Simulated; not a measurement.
# Straining SiO2 (I-42d): density functionals against G0W0, part 2 of 4

Does the cheap functional get the change of gap under strain right for SiO2 (I-42d)?

A semilocal functional, HSE06 and G0W0, plane waves, PAW. Known limits of the many-body steps: not at the basis limit.

So far. Step 4 (Unstrained: G0W0): The gap on the mesh goes from 5.87 eV to 9.07 eV, a correction of +3.21 eV. Between the two edge states, bare exchange in place of the xc potential would open the gap by 10.56 eV, and correlation takes back 7.36 eV. Step 5 (Unstrained: HSE06): The gap stands +2.05 eV against LDA.

## (6) Hydrostatic -2.0 %: relaxing the ions

This step: DFT, LDA, plane waves, PAW; PAW set soft_1.

The cell differs from the one that the last finished run ended in (a 5.029 → 4.928 Å, b 5.029 → 4.928 Å, c 5.029 → 4.928 Å).

Input file input.yaml:

```yaml
crystal:
  lattice:
    - [-2.326569, 2.326569, 3.66912]
    - [2.326569, -2.326569, 3.66912]
    - [2.326569, 2.326569, -3.66912]
  atoms:
    - { symbol: Si, position: [0.0, 0.0, 0.0] }
    - { symbol: Si, position: [0.75, 0.25, 0.5] }
    - { symbol: O, position: [0.99183108, 0.625, 0.86683108] }
    - { symbol: O, position: [0.375, 0.24183108, 0.36683108] }
    - { symbol: O, position: [0.75816892, 0.125, 0.13316892] }
    - { symbol: O, position: [0.875, 0.00816892, 0.63316892] }
kpoints:
  mp_grid: { grid: [6, 6, 6] }
hamiltonian:
  xc: lda
  pseudopotentials: { kind: paw, paw: { folder: soft_1 }, xc_functional: pbe }
scf:
  occupations: { method: fermi_dirac, width: 0.02 }
relax:
  f_tol: 0.01
```

Started as:

```sh
$ dft run input.yaml --threads 3 --pin off --max-ram 92160MiB --backend cuda --events-out ev --progress --plain --runs-dir out --devices 1 --max-vram 13GiB
```

Numbers of over 12 decimals in the logs are rounded to 6 here.

What it wrote:

```text
GPUs: using 1 of 1 available (devices: 1).
[...]
GPU FFT provider: cuFFT
GPU libraries: cuBLAS 13.8.2, cuFFT 12.4.0, cuSOLVER 12.3.4
Crystal: 6 atoms, lattice volume = 79.443 Å³
Basis set: ecut = 420 eV, 1557 PW (Γ)
Bands: 22, of which v1, the nominal top of the filled ones, is band 16 counted from 1 (15 counted from 0)
Symmetry: 8 space group operations
[...]
k-points: 30 of 216 (time reversal used)
[...]
--- Relaxed structure (5 steps of the walk, 5 accepted, 0 SCFs on fresh bases) ---
  F+E_penalty+E_count = -3445.33160780 eV   max|allowed force component| = 7.135e-4 eV/Å
  atoms:
    - { symbol: Si, position: [0, 1.2426907576326676e-19, 1.2426907576326679e-19] }
    - { symbol: Si, position: [0.75, 0.250000, 0.5] }
    - { symbol: O, position: [1.009880, 0.625, 0.884880] }
    - { symbol: O, position: [0.375, 0.259880, 0.384880] }
    - { symbol: O, position: [0.740120, 0.125000, 0.115120] }
    - { symbol: O, position: [0.875000, -0.00987951, 0.615120] }
[key lines of the parts left out:]
SCF converged after 2 iterations
Free energy (F): -3445.331608 eV
Fermi energy:    4.310049 eV
```

Run time: 6.8 s. Hardware: 1 × NVIDIA H100 80GB HBM3 (shared by 6 runs) with 3 threads of AMD EPYC 7R13 (Zen 3), shared host; peak memory 0.86 GiB.

The steps of the relaxation:

| step | energy less that of the first step (eV) | largest force component (eV/Å) |
| --- | --- | --- |
| 1 | 0.0000 | 0.8545 |
| 2 | -0.0499 | 0.7051 |
| 3 | -0.1465 | 0.0944 |
| 4 | -0.1482 | 0.0007 |
| 5 | -0.1482 | 0.0007 |

The run keeps the 8 symmetry operations that it works with, so distortions that break them were not tested.

The atoms that moved most (Å):

| atom | dx | dy | dz | length |
| --- | --- | --- | --- | --- |
| O6 | -0.084 | 0.000 | 0.000 | 0.084 |
| O3 | 0.000 | 0.084 | 0.000 | 0.084 |
| O4 | 0.084 | 0.000 | 0.000 | 0.084 |
| O5 | 0.000 | -0.084 | 0.000 | 0.084 |

## (7) Hydrostatic -2.0 %: LDA

Input file input.yaml:

```yaml
crystal:
  lattice:
    - [-2.326569, 2.326569, 3.66912]
    - [2.326569, -2.326569, 3.66912]
    - [2.326569, 2.326569, -3.66912]
  atoms:
    - { symbol: Si, position: [0.0, 0.0, 0.0] }
    - { symbol: Si, position: [0.75, 0.25, 0.5] }
    - { symbol: O, position: [1.0098795116, 0.625, 0.8848795116] }
    - { symbol: O, position: [0.375, 0.2598795116, 0.3848795116] }
    - { symbol: O, position: [0.7401204884, 0.125, 0.1151204884] }
    - { symbol: O, position: [0.875, -0.0098795116, 0.6151204884] }
kpoints:
  mp_grid: { grid: [8, 8, 8] }
  band_path:
    path:
      - [0.0, 0.0, 0.0]
      - [0.0, 0.0, 0.5]
      - [0.25, 0.25, 0.25]
      - [0.0, 0.5, 0.0]
      - [0.5, 0.5, -0.5]
      - [0.35051897, 0.64948103, -0.35051897]
      - [-0.35051897, 0.35051897, 0.35051897]
      - [-0.20103795, 0.20103795, 0.5]
    npoints: 1
hamiltonian:
  xc: lda
  pseudopotentials: { kind: paw, paw: { folder: soft_1 }, xc_functional: pbe }
scf:
  occupations: { method: fermi_dirac, width: 0.02 }
  n_extra_bands: 6
output:
  eigenvalues: true
  forces: true
  stress: true
  write_density: true
  write_potential: true
  elf: true
  volumetric_format: npy
```

What it wrote:

```text
[...]
GPUs: using 1 of 1 available (devices: 1).
[...]
GPU FFT provider: cuFFT
GPU libraries: cuBLAS 13.8.2, cuFFT 12.4.0, cuSOLVER 12.3.4
Crystal: 6 atoms, lattice volume = 79.443 Å³
Basis set: ecut = 420 eV, 1557 PW (Γ)
Bands: 22, of which v1, the nominal top of the filled ones, is band 16 counted from 1 (15 counted from 0)
Symmetry: 8 space group operations
[...]
k-point 0: bands = [... 12 lower, 0.0384, 0.0987, 1.2240, 1.2240, 7.3457, 9.7459, 12.6347, 12.6347, ... 2 higher]
  k-point 1: bands = [... 12 lower, -0.0180, 0.2429, 1.2034, 1.2046, 7.7370, 10.0054, 12.4017, 12.5727, ... 2 higher]
  k-point 2: bands = [... 12 lower, 0.0478, 0.4826, 1.1520, 1.1645, 8.7152, 10.6517, 11.7986, 12.3125, ... 2 higher]
  k-point 58: bands = [... 12 lower, -0.2754, -0.2754, 1.1880, 1.1880, 10.3380, 10.3380, 10.6833, 10.6833, ... 2 higher]
[key lines of the parts left out:]
SCF converged after 7 iterations
Free energy (F): -3445.331426 eV
Fermi energy:    4.318225 eV
P = ⅓ Tr σ = 2.0884 GPa (20.884 kbar)
```

It took 5.9 s on 1 × NVIDIA H100 80GB HBM3 (shared by 6 runs) with 3 threads; peak memory 0.86 GiB; 5.7 s of CPU time.

This step gave:

```yaml
pressure: 2.088 GPa
gap: 6.122 eV
valence_top_at: Γ
conduction_bottom_at: Γ
least_direct_gap: 6.122 eV
```

The gap is direct, at Γ.

## (8) Hydrostatic -2.0 %: G0W0

This step: G0W0 on LDA, plane waves, PAW; PAW set soft_1.

input.yaml, the sections that differ from step 7:

```yaml
kpoints:
  mp_grid: { grid: [4, 4, 4] }
scf:
  occupations: { method: fixed }
gw:
  n_empty_bands: 317
  ecut_chi: 140
  qp_bands: [v2, c2]
  qp_kpoints: band_edges
  screening: { model: contour_deformation }
# crystal, hamiltonian: as in step 7
# output: removed
```

What it wrote:

```text
GPUs: using 1 of 1 available (devices: 1).
[...]
GPU FFT provider: cuFFT
GPU libraries: cuBLAS 13.8.2, cuFFT 12.4.0, cuSOLVER 12.3.4
Crystal: 6 atoms, lattice volume = 79.443 Å³
Basis set: ecut = 420 eV, 1557 PW (Γ)
Bands: 22, of which v1, the nominal top of the filled ones, is band 16 counted from 1 (15 counted from 0)
Symmetry: 8 space group operations
[...]
k-points: 13 of 64 (time reversal used)
[...]
1    18     10.6517    -6.0868    -4.0514   -12.0235  0.8577    12.5599    12.5371  root
[...]
12    15      1.1880   -26.4871     4.1095   -20.6705  0.8036    -0.5437    -0.5190  root
    12    16      1.1880   -26.4871     4.1095   -20.6705  0.8036    -0.5437    -0.5190  root
    12    17     10.3380    -7.6068    -3.6606   -13.0529  0.8541    12.1437    12.1235  root
    12    18     10.3380    -7.6068    -3.6606   -13.0529  0.8541    12.1437    12.1235  root
[key lines of the parts left out:]
SCF converged after 7 iterations
Free energy (F): -3445.330989 eV
Fermi energy:    1.223978 eV
```

The job ended after 14 s (1 × NVIDIA H100 80GB HBM3 (shared by 6 runs) with 3 threads; peak memory 1.3 GiB; 20 s of CPU time).

Numbers from this step:

* bands summed: 333
* RPA ε∞ on this mesh (eigenvalues): 2.291, 2.291, 2.341
* plane waves in the screening matrix: 299
* G0W0 gap on the mesh: 9.340 eV
* k of the valence top: 0, 0, 0
* k of the conduction bottom: 0, 0, 0
* starting gap on the mesh: 6.122 eV
* least direct G0W0 gap on the computed points: 9.340 eV

The gap on the mesh goes from 6.12 eV to 9.34 eV, a correction of +3.22 eV. Between the two edge states, bare exchange in place of the xc potential would open the gap by 10.74 eV, and correlation takes back 7.53 eV.

## (9) Hydrostatic -2.0 %: HSE06

This step: DFT, HSE06, plane waves, PAW; PAW set soft_1.

Edit input.yaml of step 8 so:

```diff
@@ -14,12 +14,20 @@
   mp_grid: { grid: [4, 4, 4] }
+  band_path:
+    path:
+      - [0.0, 0.0, 0.0]
+      - [0.0, 0.0, 0.5]
+      - [0.25, 0.25, 0.25]
+      - [0.0, 0.5, 0.0]
+      - [0.5, 0.5, -0.5]
+      - [0.35051897, 0.64948103, -0.35051897]
+      - [-0.35051897, 0.35051897, 0.35051897]
+      - [-0.20103795, 0.20103795, 0.5]
+    npoints: 1
 hamiltonian:
-  xc: lda
-  pseudopotentials: { kind: paw, paw: { folder: soft_1 }, xc_functional: pbe }
+  xc: hse06
+  pseudopotentials: { kind: paw, paw: { folder: soft_1 } }
 scf:
   occupations: { method: fixed }
-gw:
-  n_empty_bands: 317
-  ecut_chi: 140
-  qp_bands: [v2, c2]
-  qp_kpoints: band_edges
-  screening: { model: contour_deformation }
+  n_extra_bands: 6
+output:
+  eigenvalues: true
```

What it wrote:

```text
[...]
GPUs: using 1 of 1 available (devices: 1).
[...]
GPU FFT provider: cuFFT
GPU libraries: cuBLAS 13.8.2, cuFFT 12.4.0, cuSOLVER 12.3.4
Crystal: 6 atoms, lattice volume = 79.443 Å³
Basis set: ecut = 420 eV, 1557 PW (Γ)
Bands: 22, of which v1, the nominal top of the filled ones, is band 16 counted from 1 (15 counted from 0)
Symmetry: 8 space group operations
[...]
k-points: 13 of 64 (time reversal used)
[...]
Fermi energy:    0.203981 eV
[...]
--- Band table (eV; the first three rows and the last of 13) ---
  k-point 0: bands = [... 12 lower, -1.0066, -0.9916, 0.2040, 0.2040, 8.4064, 10.9464, 14.0081, 14.0081, ... 2 higher]
  k-point 1: bands = [... 12 lower, -0.9994, -0.5650, 0.1243, 0.1433, 9.8269, 11.9025, 13.1378, 13.6244, ... 2 higher]
  k-point 2: bands = [... 12 lower, -0.4666, -0.4666, 0.0433, 0.0433, 12.1127, 12.1127, 12.8878, 12.8878, ... 2 higher]
  k-point 12: bands = [... 12 lower, -1.3944, -1.3944, 0.1664, 0.1664, 11.5383, 11.5383, 11.9199, 11.9199, ... 2 higher]
[key lines of the parts left out:]
Free energy (F): -3548.754533 eV
```

Run time: 20 s. Hardware: 1 × NVIDIA H100 80GB HBM3 (shared by 6 runs) with 3 threads; peak memory 1.2 GiB.

Numbers from this step:

* gap: 8.202 eV
* valence top at: Γ
* conduction bottom at: Γ
* least direct gap: 8.202 eV

The gap stands +2.08 eV against LDA.

## (10) Hydrostatic +0.5 %: relaxing the ions

This step: DFT, LDA, plane waves, PAW; PAW set soft_1.

The cell differs from the one that the last finished run ended in (a 4.928 → 5.054 Å, b 4.928 → 5.054 Å, c 4.928 → 5.054 Å).

Input file input.yaml:

```yaml
crystal:
  lattice:
    - [-2.38592025, 2.38592025, 3.76272]
    - [2.38592025, -2.38592025, 3.76272]
    - [2.38592025, 2.38592025, -3.76272]
  atoms:
    - { symbol: Si, position: [0.0, 0.0, 0.0] }
    - { symbol: Si, position: [0.75, 0.25, 0.5] }
    - { symbol: O, position: [0.99183108, 0.625, 0.86683108] }
    - { symbol: O, position: [0.375, 0.24183108, 0.36683108] }
    - { symbol: O, position: [0.75816892, 0.125, 0.13316892] }
    - { symbol: O, position: [0.875, 0.00816892, 0.63316892] }
kpoints:
  mp_grid: { grid: [6, 6, 6] }
hamiltonian:
  xc: lda
  pseudopotentials: { kind: paw, paw: { folder: soft_1 }, xc_functional: pbe }
scf:
  occupations: { method: fermi_dirac, width: 0.02 }
relax:
  f_tol: 0.01
```

What it wrote:

```text
GPUs: using 1 of 1 available (devices: 1).
[...]
GPU FFT provider: cuFFT
GPU libraries: cuBLAS 13.8.2, cuFFT 12.4.0, cuSOLVER 12.3.4
Crystal: 6 atoms, lattice volume = 85.679 Å³
Basis set: ecut = 420 eV, 1653 PW (Γ)
Bands: 22, of which v1, the nominal top of the filled ones, is band 16 counted from 1 (15 counted from 0)
Symmetry: 8 space group operations
[...]
k-points: 30 of 216 (time reversal used)
[...]
max |Σ_I F_I| component: 1.09e-16 eV/Å
--- Relaxed structure (4 steps of the walk, 4 accepted, 0 SCFs on fresh bases) ---
  F+E_penalty+E_count = -3445.36575896 eV   max|allowed force component| = 6.946e-3 eV/Å
  atoms:
    - { symbol: Si, position: [0, 0, 0] }
    - { symbol: Si, position: [0.75, 0.25, 0.500000] }
    - { symbol: O, position: [0.987242, 0.625, 0.862242] }
    - { symbol: O, position: [0.375000, 0.237242, 0.362242] }
    - { symbol: O, position: [0.762758, 0.125000, 0.137758] }
    - { symbol: O, position: [0.875000, 0.012758, 0.637758] }
[key lines of the parts left out:]
SCF converged after 2 iterations
Free energy (F): -3445.365759 eV
Fermi energy:    3.667375 eV
```

Elapsed: 6.7 s, on 1 × NVIDIA H100 80GB HBM3 (shared by 6 runs) with 3 threads; peak memory 0.88 GiB.

Relaxation path:

| step | energy less that of the first step (eV) | largest force component (eV/Å) |
| --- | --- | --- |
| 1 | 0.0000 | 0.1877 |
| 2 | -0.0030 | 0.1500 |
| 3 | -0.0084 | 0.0070 |
| 4 | -0.0084 | 0.0069 |

The run keeps the 8 symmetry operations that it works with, so distortions that break them were not tested.

The atoms that moved most (Å):

| atom | dx | dy | dz | length |
| --- | --- | --- | --- | --- |
| O3 | 0.000 | -0.022 | 0.000 | 0.022 |
| O4 | -0.022 | 0.000 | 0.000 | 0.022 |
| O5 | 0.000 | 0.022 | 0.000 | 0.022 |
| O6 | 0.022 | 0.000 | 0.000 | 0.022 |

Final coordinates:

```cif
data_structure
_symmetry_space_group_name_H-M 'P 1'
_symmetry_Int_Tables_number 1
_cell_length_a 5.0540
_cell_length_b 5.0540
_cell_length_c 5.0540
_cell_angle_alpha 123.661
_cell_angle_beta 123.661
_cell_angle_gamma 83.768
_cell_volume 85.68
loop_
_atom_site_label
_atom_site_type_symbol
_atom_site_fract_x
_atom_site_fract_y
_atom_site_fract_z
_atom_site_occupancy
Si1 Si 0.00000 0.00000 0.00000 1
Si2 Si 0.75000 0.25000 0.50000 1
O3 O 0.98724 0.62500 0.86224 1
O4 O 0.37500 0.23724 0.36224 1
O5 O 0.76276 0.12500 0.13776 1
O6 O 0.87500 0.01276 0.63776 1
```

## (11) Hydrostatic +0.5 %: LDA

Input file input.yaml:

```yaml
crystal:
  lattice:
    - [-2.38592025, 2.38592025, 3.76272]
    - [2.38592025, -2.38592025, 3.76272]
    - [2.38592025, 2.38592025, -3.76272]
  atoms:
    - { symbol: Si, position: [0.0, 0.0, 0.0] }
    - { symbol: Si, position: [0.75, 0.25, 0.5] }
    - { symbol: O, position: [0.9872424568, 0.625, 0.8622424568] }
    - { symbol: O, position: [0.375, 0.2372424568, 0.3622424568] }
    - { symbol: O, position: [0.7627575432, 0.125, 0.1377575432] }
    - { symbol: O, position: [0.875, 0.0127575432, 0.6377575432] }
kpoints:
  mp_grid: { grid: [8, 8, 8] }
  band_path:
    path:
      - [0.0, 0.0, 0.0]
      - [0.0, 0.0, 0.5]
      - [0.25, 0.25, 0.25]
      - [0.0, 0.5, 0.0]
      - [0.5, 0.5, -0.5]
      - [0.35051897, 0.64948103, -0.35051897]
      - [-0.35051897, 0.35051897, 0.35051897]
      - [-0.20103795, 0.20103795, 0.5]
    npoints: 1
hamiltonian:
  xc: lda
  pseudopotentials: { kind: paw, paw: { folder: soft_1 }, xc_functional: pbe }
scf:
  occupations: { method: fermi_dirac, width: 0.02 }
  n_extra_bands: 6
output:
  eigenvalues: true
  forces: true
  stress: true
```

What it wrote:

```text
[...]
GPUs: using 1 of 1 available (devices: 1).
[...]
GPU FFT provider: cuFFT
GPU libraries: cuBLAS 13.8.2, cuFFT 12.4.0, cuSOLVER 12.3.4
Crystal: 6 atoms, lattice volume = 85.679 Å³
Basis set: ecut = 420 eV, 1653 PW (Γ)
Bands: 22, of which v1, the nominal top of the filled ones, is band 16 counted from 1 (15 counted from 0)
Symmetry: 8 space group operations
[...]
k-point 0: bands = [... 12 lower, -0.7391, -0.1757, 0.7520, 0.7520, 6.5543, 9.2849, 11.5929, 11.5929, ... 2 higher]
  k-point 1: bands = [... 12 lower, -0.7424, -0.1120, 0.7104, 0.7198, 6.9142, 9.5344, 11.0165, 11.4566, ... 2 higher]
  k-point 2: bands = [... 12 lower, -0.6757, -0.0123, 0.6114, 0.6306, 7.8289, 10.1603, 10.5657, 11.0478, ... 2 higher]
  k-point 58: bands = [... 12 lower, -0.7797, -0.7797, 0.5849, 0.5849, 9.4838, 9.4838, 10.4999, 10.4999, ... 2 higher]
[key lines of the parts left out:]
SCF converged after 7 iterations
Free energy (F): -3445.365765 eV
Fermi energy:    3.675735 eV
P = ⅓ Tr σ = -0.2990 GPa (-2.990 kbar)
```

Elapsed: 7.9 s, on 1 × NVIDIA H100 80GB HBM3 (shared by 6 runs) with 3 threads; peak memory 0.86 GiB; 9.6 s of CPU time.

This step gave:

- pressure: -0.2990 GPa
- gap: 5.802 eV
- valence top at: Γ
- conduction bottom at: Γ
- least direct gap: 5.802 eV

The gap is direct, at Γ.

## (12) Hydrostatic +0.5 %: G0W0

This step: G0W0 on LDA, plane waves, PAW; PAW set soft_1.

input.yaml, the sections that differ from step 11:

```yaml
kpoints:
  mp_grid: { grid: [4, 4, 4] }
scf:
  occupations: { method: fixed }
gw:
  n_empty_bands: 317
  ecut_chi: 140
  qp_bands: [v2, c2]
  qp_kpoints: band_edges
  screening: { model: contour_deformation }
# crystal, hamiltonian: as in step 11
# output: removed
```

What it wrote:

```text
GPUs: using 1 of 1 available (devices: 1).
[...]
GPU FFT provider: cuFFT
GPU libraries: cuBLAS 13.8.2, cuFFT 12.4.0, cuSOLVER 12.3.4
Crystal: 6 atoms, lattice volume = 85.679 Å³
Basis set: ecut = 420 eV, 1653 PW (Γ)
Bands: 22, of which v1, the nominal top of the filled ones, is band 16 counted from 1 (15 counted from 0)
Symmetry: 8 space group operations
[...]
k-points: 13 of 64 (time reversal used)
[...]
1    18     10.1603    -5.9134    -4.0004   -11.8391  0.8590    12.1102    12.0855  root
[...]
12    15      0.5849   -26.4948     4.0878   -20.6740  0.8035    -1.1741    -1.1480  root
    12    16      0.5849   -26.4948     4.0878   -20.6740  0.8035    -1.1741    -1.1480  root
    12    17      9.4838    -6.9241    -3.4321   -12.0773  0.8594    11.2237    11.2049  root
    12    18      9.4838    -6.9241    -3.4321   -12.0773  0.8594    11.2237    11.2049  root
[key lines of the parts left out:]
SCF converged after 7 iterations
Free energy (F): -3445.365762 eV
Fermi energy:    0.752055 eV
```

Run time: 23 s. Hardware: 1 × NVIDIA H100 80GB HBM3 (shared by 6 runs) with 3 threads; peak memory 1.4 GiB; 32 s of CPU time.

This step gave:

```yaml
bands_summed: 333
rpa_eps_infinity_on_this_mesh_eigenvalues: 2.198, 2.198, 2.259
plane_waves_in_the_screening_matrix: 323
g0w0_gap_on_the_mesh: 9.005 eV
k_of_the_valence_top: 0, 0, 0
k_of_the_conduction_bottom: 0, 0, 0
starting_gap_on_the_mesh: 5.802 eV
least_direct_g0w0_gap_on_the_computed_points: 9.005 eV
```

The gap on the mesh goes from 5.80 eV to 9.01 eV, a correction of +3.20 eV. Between the two edge states, bare exchange in place of the xc potential would open the gap by 10.52 eV, and correlation takes back 7.32 eV.

## (13) Hydrostatic +0.5 %: HSE06

This step: DFT, HSE06, plane waves, PAW; PAW set soft_1.

Edit input.yaml of step 12 so:

```diff
@@ -14,12 +14,20 @@
   mp_grid: { grid: [4, 4, 4] }
+  band_path:
+    path:
+      - [0.0, 0.0, 0.0]
+      - [0.0, 0.0, 0.5]
+      - [0.25, 0.25, 0.25]
+      - [0.0, 0.5, 0.0]
+      - [0.5, 0.5, -0.5]
+      - [0.35051897, 0.64948103, -0.35051897]
+      - [-0.35051897, 0.35051897, 0.35051897]
+      - [-0.20103795, 0.20103795, 0.5]
+    npoints: 1
 hamiltonian:
-  xc: lda
-  pseudopotentials: { kind: paw, paw: { folder: soft_1 }, xc_functional: pbe }
+  xc: hse06
+  pseudopotentials: { kind: paw, paw: { folder: soft_1 } }
 scf:
   occupations: { method: fixed }
-gw:
-  n_empty_bands: 317
-  ecut_chi: 140
-  qp_bands: [v2, c2]
-  qp_kpoints: band_edges
-  screening: { model: contour_deformation }
+  n_extra_bands: 6
+output:
+  eigenvalues: true
```

What it wrote:

```text
[...]
GPUs: using 1 of 1 available (devices: 1).
[...]
GPU FFT provider: cuFFT
GPU libraries: cuBLAS 13.8.2, cuFFT 12.4.0, cuSOLVER 12.3.4
Crystal: 6 atoms, lattice volume = 85.679 Å³
Basis set: ecut = 420 eV, 1653 PW (Γ)
Bands: 22, of which v1, the nominal top of the filled ones, is band 16 counted from 1 (15 counted from 0)
Symmetry: 8 space group operations
[...]
k-points: 13 of 64 (time reversal used)
[...]
Fermi energy:    -0.257041 eV
[...]
--- Band table (eV; the first three rows and the last of 13) ---
  k-point 0: bands = [... 12 lower, -1.7658, -1.2480, -0.2570, -0.2570, 7.5837, 10.4797, 12.9778, 12.9778, ... 2 higher]
  k-point 1: bands = [... 12 lower, -1.7201, -1.0521, -0.4015, -0.3861, 8.9005, 11.4076, 11.8733, 12.3290, ... 2 higher]
  k-point 2: bands = [... 12 lower, -1.1774, -1.1774, -0.5738, -0.5738, 11.0660, 11.0660, 12.0721, 12.0721, ... 2 higher]
  k-point 12: bands = [... 12 lower, -1.8799, -1.8799, -0.4305, -0.4305, 10.6321, 10.6321, 11.7535, 11.7535, ... 2 higher]
[key lines of the parts left out:]
Free energy (F): -3548.849792 eV
```

The job ended after 23 s (1 × NVIDIA H100 80GB HBM3 (shared by 6 runs) with 3 threads; peak memory 1.2 GiB).

This step gave:

```
gap                  : 7.841 eV
valence top at       : Γ
conduction bottom at : Γ
least direct gap     : 7.841 eV
```

The gap stands +2.04 eV against LDA.

(Continued in part 3 of 4.)

[Paths, hosts, dates, memory and timing lines, banners, echoed tables and standing remarks are left out of the program output.]

[Logs are printed without paths, hosts, clocks, repeated set-up lines and the standing remarks that a program may print on its own settings, such as how far it seeks lower states.]

[Runs of the session that timed out or met a known fault of the program may be left out.]

[Cells called generated may have been cut or substituted from an entry of the Crystallography Open Database or the Materials Project.]

[Hosts, paths, dates, database ids (printed as entryN), source tags and the programs' standing remarks are cut or masked in the printed files.]
